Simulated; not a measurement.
# Simulated STM of Cu(110) with every third atom of each close-packed row removed, part 4 of 4

What would an STM show on Cu(110) with every third atom of each close-packed row removed at several biases?

Plane-wave DFT, PBE-D3(BJ), built-in PAW (the session's first sound run).

So far, work function, upper face (eV): step 2 (relaxing the slab, PBE D3(BJ)) 4.31; step 3 (band densities for the images, PBE D3(BJ)) 4.33; step 4 (another functional: hamiltonian.xc = "r2scan") 4.32; step 5 (another functional: hamiltonian.xc = "lda") 4.68.

### Step 7. Varying the input

Level of this step: plane-wave DFT, PBE-D3(BJ), built-in PAW; Tersoff-Hamann images.

Another changed input: it repeats the earlier run that gave the images with scf.occupations.method from fermi_dirac to cold, scf.occupations.width from 0.05 to 0.005 and accuracy to high; its output block differs too.

File input.yaml:

```yaml
crystal:
  lattice:
    - [3.61, 0.0, 0.0]
    - [0.0, 7.6579664403, 0.0]
    - [0.0, 0.0, 22.1053109602]
  atoms:
    - { symbol: Cu, position: [0.0, 1.7e-09, 0.384522978] }
    - { symbol: Cu, position: [0.0, 0.3333333317, 0.384522978] }
    - { symbol: Cu, position: [0.0, 0.6666666667, 0.384522978] }
    - { symbol: Cu, position: [0.5, 0.1666666667, 0.442261489] }
    - { symbol: Cu, position: [0.5, 0.5000000017, 0.442261489] }
    - { symbol: Cu, position: [0.5, 0.8333333317, 0.442261489] }
    - { symbol: Cu, position: [0.0, -0.0013476097, 0.4982042563] }
    - { symbol: Cu, position: [0.0, 0.3346809431, 0.4982042563] }
    - { symbol: Cu, position: [0.0, 0.6666666667, 0.5025149922] }
    - { symbol: Cu, position: [0.5, 0.1666666667, 0.5575795012] }
    - { symbol: Cu, position: [0.5, 0.501404323, 0.5568154123] }
    - { symbol: Cu, position: [0.5, 0.8319290103, 0.5568154123] }
    - { symbol: Cu, position: [0.0, 0.0008940093, 0.6082949075] }
    - { symbol: Cu, position: [0.0, 0.332439324, 0.6082949075] }
kpoints:
  mp_grid: { grid: [16, 8, 1] }
hamiltonian:
  xc: pbe
  dispersion: d3bj
scf:
  occupations: { method: cold, width: 0.005 }
  convergence: { dr2_threshold: 1.0e-09 }
  n_extra_bands: 28
efield:
  axis: 3
  dipole_correction: true
  ramp_position: 0.97
  ramp_width: 0.06
output:
  band_densities: [{ e_range: [-1.0, 0] }, { e_range: [0, 1.0] }]
  write_potential: true
  write_density: true
  volumetric_format: npy
accuracy: high
```

Launch:

```
dft run input.yaml --threads 4 --pin off --max-ram 12288MiB --backend cpu --events-out ev --progress --plain --runs-dir out
```

Numbers of over 12 decimals in the logs are rounded to 6 here.

Output:

```text
[...]
Crystal: 14 atoms, lattice volume = 611.107 Å³
Basis set: ecut = 420 eV, 11881 PW (Γ)
Bands: 161, of which v1, the nominal top of the filled ones, is band 133 counted from 1 (132 counted from 0)
Symmetry: 4 space group operations
[...]
k-points: 45 of 128
[...]
SCF iter   1: F=—  HF=-92751.786829 eV  |F-HF|=—  |Δ(HF+E_count)|=         —  Δρ=2.39e-3  dr2=1.21e-1  ethr=1.77e-3  p=0.009 e·Å  D=2.62e-3 V/Å  ΔV_dip=-0.06 eV  dr2_dipole=3.27e-4  V_vac-E_F(+/−)=4.24/4.30 eV  ⟨swp⟩=7.9  Hψ=31428  notcnv=0  defer=313
[...]
SCF iter  14: F=-92751.794289 eV  HF=-92751.794289 eV  |F-HF|=4.77e-9  |Δ(HF+E_count)|=  2.91e-11  S|Δr|=    0.00e0  Δρ=1.94e-7  dr2=1.74e-10  ethr=1.00e-12  p=0.011 e·Å  D=3.30e-3 V/Å  ΔV_dip=-0.07 eV  dr2_dipole=3.69e-13  V_vac-E_F(+/−)=4.35/4.42 eV  ⟨swp⟩=16.9  Hψ=31631  notcnv=0
SCF 1 converged in 14 iterations: F = -92751.794289 eV  dr2 = 1.74e-10
[...]
SCF converged after 14 iterations
Stability not checked: this state was not tested for a lower state beside it, because cold or Methfessel-Paxton smearing, or corrected tetrahedra, fill the levels in a way that the test cannot read (fill_not_monotonic; see scf.lower_state_search)
Free energy (F): -92751.794289 eV
[...]
Internal energy: -92751.794357 eV  (E = F + TS)
E sigma→0 (E₀):  -92751.794312 eV
Entropy (-TS):   0.000068 eV (0.005 meV/atom)
Fermi energy:    1.363218 eV
Step filling:    the computed levels leave a gap of 0.0205 eV = 4.1 smearing widths at the electron count; against every level under it full and every level over it empty, smearing changes F+E_penalty+E_count by +0.035 meV and its σ→0 estimate by +0.013 meV
Dipole field:    D = 0.003302 V/Å  (p = 0.011153 e·Å, saw-weighted, corrected)
Work function:   Φ+ = 4.3517 eV   Φ− = 4.4247 eV
[...]
--- Band table (eV; the first three rows and the last of 45) ---
  k-point 0: bands = [... 129 lower, 0.0193, 0.0743, 0.1205, 0.4079, 1.8594, 1.8645, 2.5193, 4.1944, ... 24 higher]
  k-point 1: bands = [... 129 lower, 0.0581, 0.1080, 0.2171, 0.4819, 1.4866, 2.1992, 2.6632, 4.0023, ... 24 higher]
  k-point 2: bands = [... 129 lower, 0.0905, 0.3312, 0.4250, 0.8764, 1.2095, 2.4003, 2.9808, 3.1629, ... 24 higher]
  k-point 44: bands = [... 129 lower, 0.1232, 0.7543, 1.0220, 1.0752, 1.4255, 1.8074, 1.8554, 2.6380, ... 24 higher]
--- Band densities, each state counted as filled ---
  window                                       electrons  max residual (eV)  cut levels
  e_range: [-1, 0]                              5.171875             2.2e-6           0
  e_range: [0, 1]                               4.328125             4.9e-4           0
```

The job ended after 4.8 min (4 threads of Arm Neoverse V1, shared host; peak memory 5.2 GiB).

This step gave:

```yaml
work_function_upper_face: 4.352 eV
work_function_lower_face: 4.425 eV
dipole_along_the_normal: 0.01115 e·Å
decay_constant_at_minus_1_v: 1.183 Å⁻¹
decay_constant_at_plus_1_v: 1.062 Å⁻¹
step_between_the_vacuum_levels: -0.07300 eV
```

Tip height over the top atom over a1 and a2. Constant current at the density 5.717e-05 e/Å^3, sample bias -1 V.

Ten even steps from '_' (3.08 Å) to '@' (3.69 Å), each cell a mean:
```
%%%%%%%%%%%%%%%%%%##########################%%%%%%%%%%%%%%%%
%%%%%%##############**********************##############%%%%
******************++++++++++++++++++++++++++****************
++++++++==================----------==================++++++
----------------::::::::::::::::::::::::::::::--------------
........................______________......................
____________________________________________________________
____________________________________________________________
............................................................
------------------::::::::::::::::::::::::::----------------
++++++++++==================------==================++++++++
********************++++++++++++++++++++++******************
%%%%%%################******************################%%%%
%%%%%%%%%%%%%%%%%%##########################%%%%%%%%%%%%%%%%
@@@@@@@@@@@@@@%%%%%%%%%%%%%%######%%%%%%%%%%%%%%@@@@@@@@@@@@
@@@@@@@@@@@@@@@@%%%%%%%%%%%%%%%%%%%%%%%%%%%%%%@@@@@@@@@@@@@@
@@@@@@@@@@@@@@@@@@%%%%%%%%%%%%%%%%%%%%%%%%%%@@@@@@@@@@@@@@@@
@@@@@@@@@@@@@@@@@@%%%%%%%%%%%%%%%%%%%%%%%%%%@@@@@@@@@@@@@@@@
@@@@@@@@@@@@@@@@@@%%%%%%%%%%%%%%%%%%%%%%%%%%@@@@@@@@@@@@@@@@
@@@@@@@@@@@@@@@@@@%%%%%%%%%%%%%%%%%%%%%%%%%%@@@@@@@@@@@@@@@@
@@@@@@@@@@@@@@@@%%%%%%%%%%%%%%%%%%%%%%%%%%%%%%@@@@@@@@@@@@@@
@@@@@@@@@@@@@@%%%%%%%%%%%%##########%%%%%%%%%%%%@@@@@@@@@@@@
```
Columns: a1 from 0 to 0.967; rows upwards: a2 from 0 to 0.967.

Tip height over the top atom over a1 and a2. Constant current at the density 5.881e-05 e/Å^3, sample bias +1 V.

Values in Å, 12 rows by 16 columns, each cell a mean:
```
3.59 3.59 3.58 3.57 3.56 3.55 3.54 3.53 3.53 3.53 3.54 3.55 3.56 3.57 3.58 3.59
3.41 3.41 3.40 3.39 3.39 3.38 3.37 3.37 3.37 3.37 3.37 3.38 3.39 3.40 3.40 3.41
3.13 3.13 3.13 3.13 3.13 3.13 3.12 3.12 3.12 3.12 3.12 3.13 3.13 3.13 3.13 3.13
2.90 2.90 2.91 2.92 2.93 2.94 2.94 2.95 2.95 2.95 2.94 2.93 2.92 2.91 2.90 2.90
2.97 2.97 2.98 2.98 2.99 3.00 3.00 3.00 3.00 3.00 3.00 2.99 2.99 2.98 2.98 2.97
3.25 3.24 3.24 3.24 3.23 3.23 3.22 3.22 3.22 3.22 3.22 3.23 3.23 3.24 3.24 3.24
3.49 3.49 3.49 3.48 3.47 3.46 3.45 3.44 3.44 3.45 3.45 3.46 3.47 3.48 3.49 3.49
3.64 3.64 3.63 3.62 3.61 3.60 3.59 3.58 3.58 3.58 3.59 3.60 3.61 3.62 3.63 3.64
3.72 3.72 3.71 3.70 3.69 3.67 3.66 3.65 3.65 3.66 3.67 3.68 3.69 3.70 3.71 3.72
3.75 3.74 3.73 3.72 3.71 3.70 3.68 3.68 3.68 3.68 3.69 3.70 3.72 3.73 3.74 3.75
3.74 3.74 3.73 3.72 3.70 3.69 3.68 3.67 3.67 3.67 3.68 3.70 3.71 3.72 3.73 3.74
3.70 3.69 3.69 3.68 3.66 3.65 3.64 3.63 3.63 3.64 3.64 3.66 3.67 3.68 3.69 3.70
```
Columns: a1 from 0 to 0.967; rows upwards: a2 from 0 to 0.967.

| quantity | this run | earlier run | difference |
| --- | --- | --- | --- |
| work function, upper face (eV) | 4.352 | 4.327 | 0.025 |
| work function, lower face (eV) | 4.425 | 4.400 | 0.024 |
| dipole along the normal (e·Å) | 0.01115 | 0.01119 | -4.0e-5 |
| decay constant at -1 V (Å⁻¹) | 1.183 | 1.183 | 1.9e-4 |
| corrugation at -1 V, setpoint from 3.5 Å (Å) | 0.6286 | 0.6325 | -0.0038 |
| decay constant at +1 V (Å⁻¹) | 1.062 | 1.033 | 0.028 |
| corrugation at +1 V, setpoint from 3.5 Å (Å) | 0.8930 | 0.8700 | 0.023 |

What moves beyond 0.01 in its unit (for the dipole 0.5 % and 5e-5 e·Å, for corrugations under 0.1 Å a tenth of their size): decay constant at +1 V (+0.0284 Å⁻¹), work function, upper face (+0.0245 eV), work function, lower face (+0.0243 eV) and corrugation at +1 V, setpoint from 3.5 Å (+0.023 Å).

### Step 8. Outcome

```yaml
work_function: 4.33 eV
filled_states_sample_bias_minus_0p3_v_setpoint_the_mean_density_at_3p5_a: corrugation 0.48 Å, highest over Cu
filled_states_sample_bias_minus_1_v_setpoint_the_mean_density_at_3p5_a: corrugation 0.63 Å, highest 1.3 Å off the nearest upper atom (Cu)
filled_states_sample_bias_minus_2_v_setpoint_the_mean_density_at_3p5_a: corrugation 0.66 Å, highest 1.3 Å off the nearest upper atom (Cu)
empty_states_sample_bias_plus_0p3_v_setpoint_the_mean_density_at_3p5_a: corrugation 0.57 Å, highest 1.3 Å off the nearest upper atom (Cu)
empty_states_sample_bias_plus_1_v_setpoint_the_mean_density_at_3p5_a: corrugation 0.87 Å, highest 1.3 Å off the nearest upper atom (Cu)
empty_states_sample_bias_plus_2_v_setpoint_the_mean_density_at_3p5_a: corrugation 0.74 Å, highest 1.3 Å off the nearest upper atom (Cu)
```

In words: The bright spots lie over Cu or, by bias and height, over a site between the upper atoms in the filled states and over a site between the upper atoms in the empty states, with corrugations from 0.48 to 0.87 Å. Between 3 and 5 Å the density falls as exp(−2κz) with κ from 0.93 to 1.22 Å⁻¹, so the current drops by a factor of 6.4 to 11 per ångström. The Tersoff-Hamann model takes an s-wave tip and leaves out forces between tip and sample. The in-plane cell was held at the value typed in, not relaxed.

[Logs are printed without paths, hosts, clocks, repeated set-up lines and the standing remarks that a program may print on its own settings, such as how far it seeks lower states.]

[Hosts, paths, dates, database ids (printed as entryN), source tags and the programs' standing remarks are cut or masked in the printed files.]
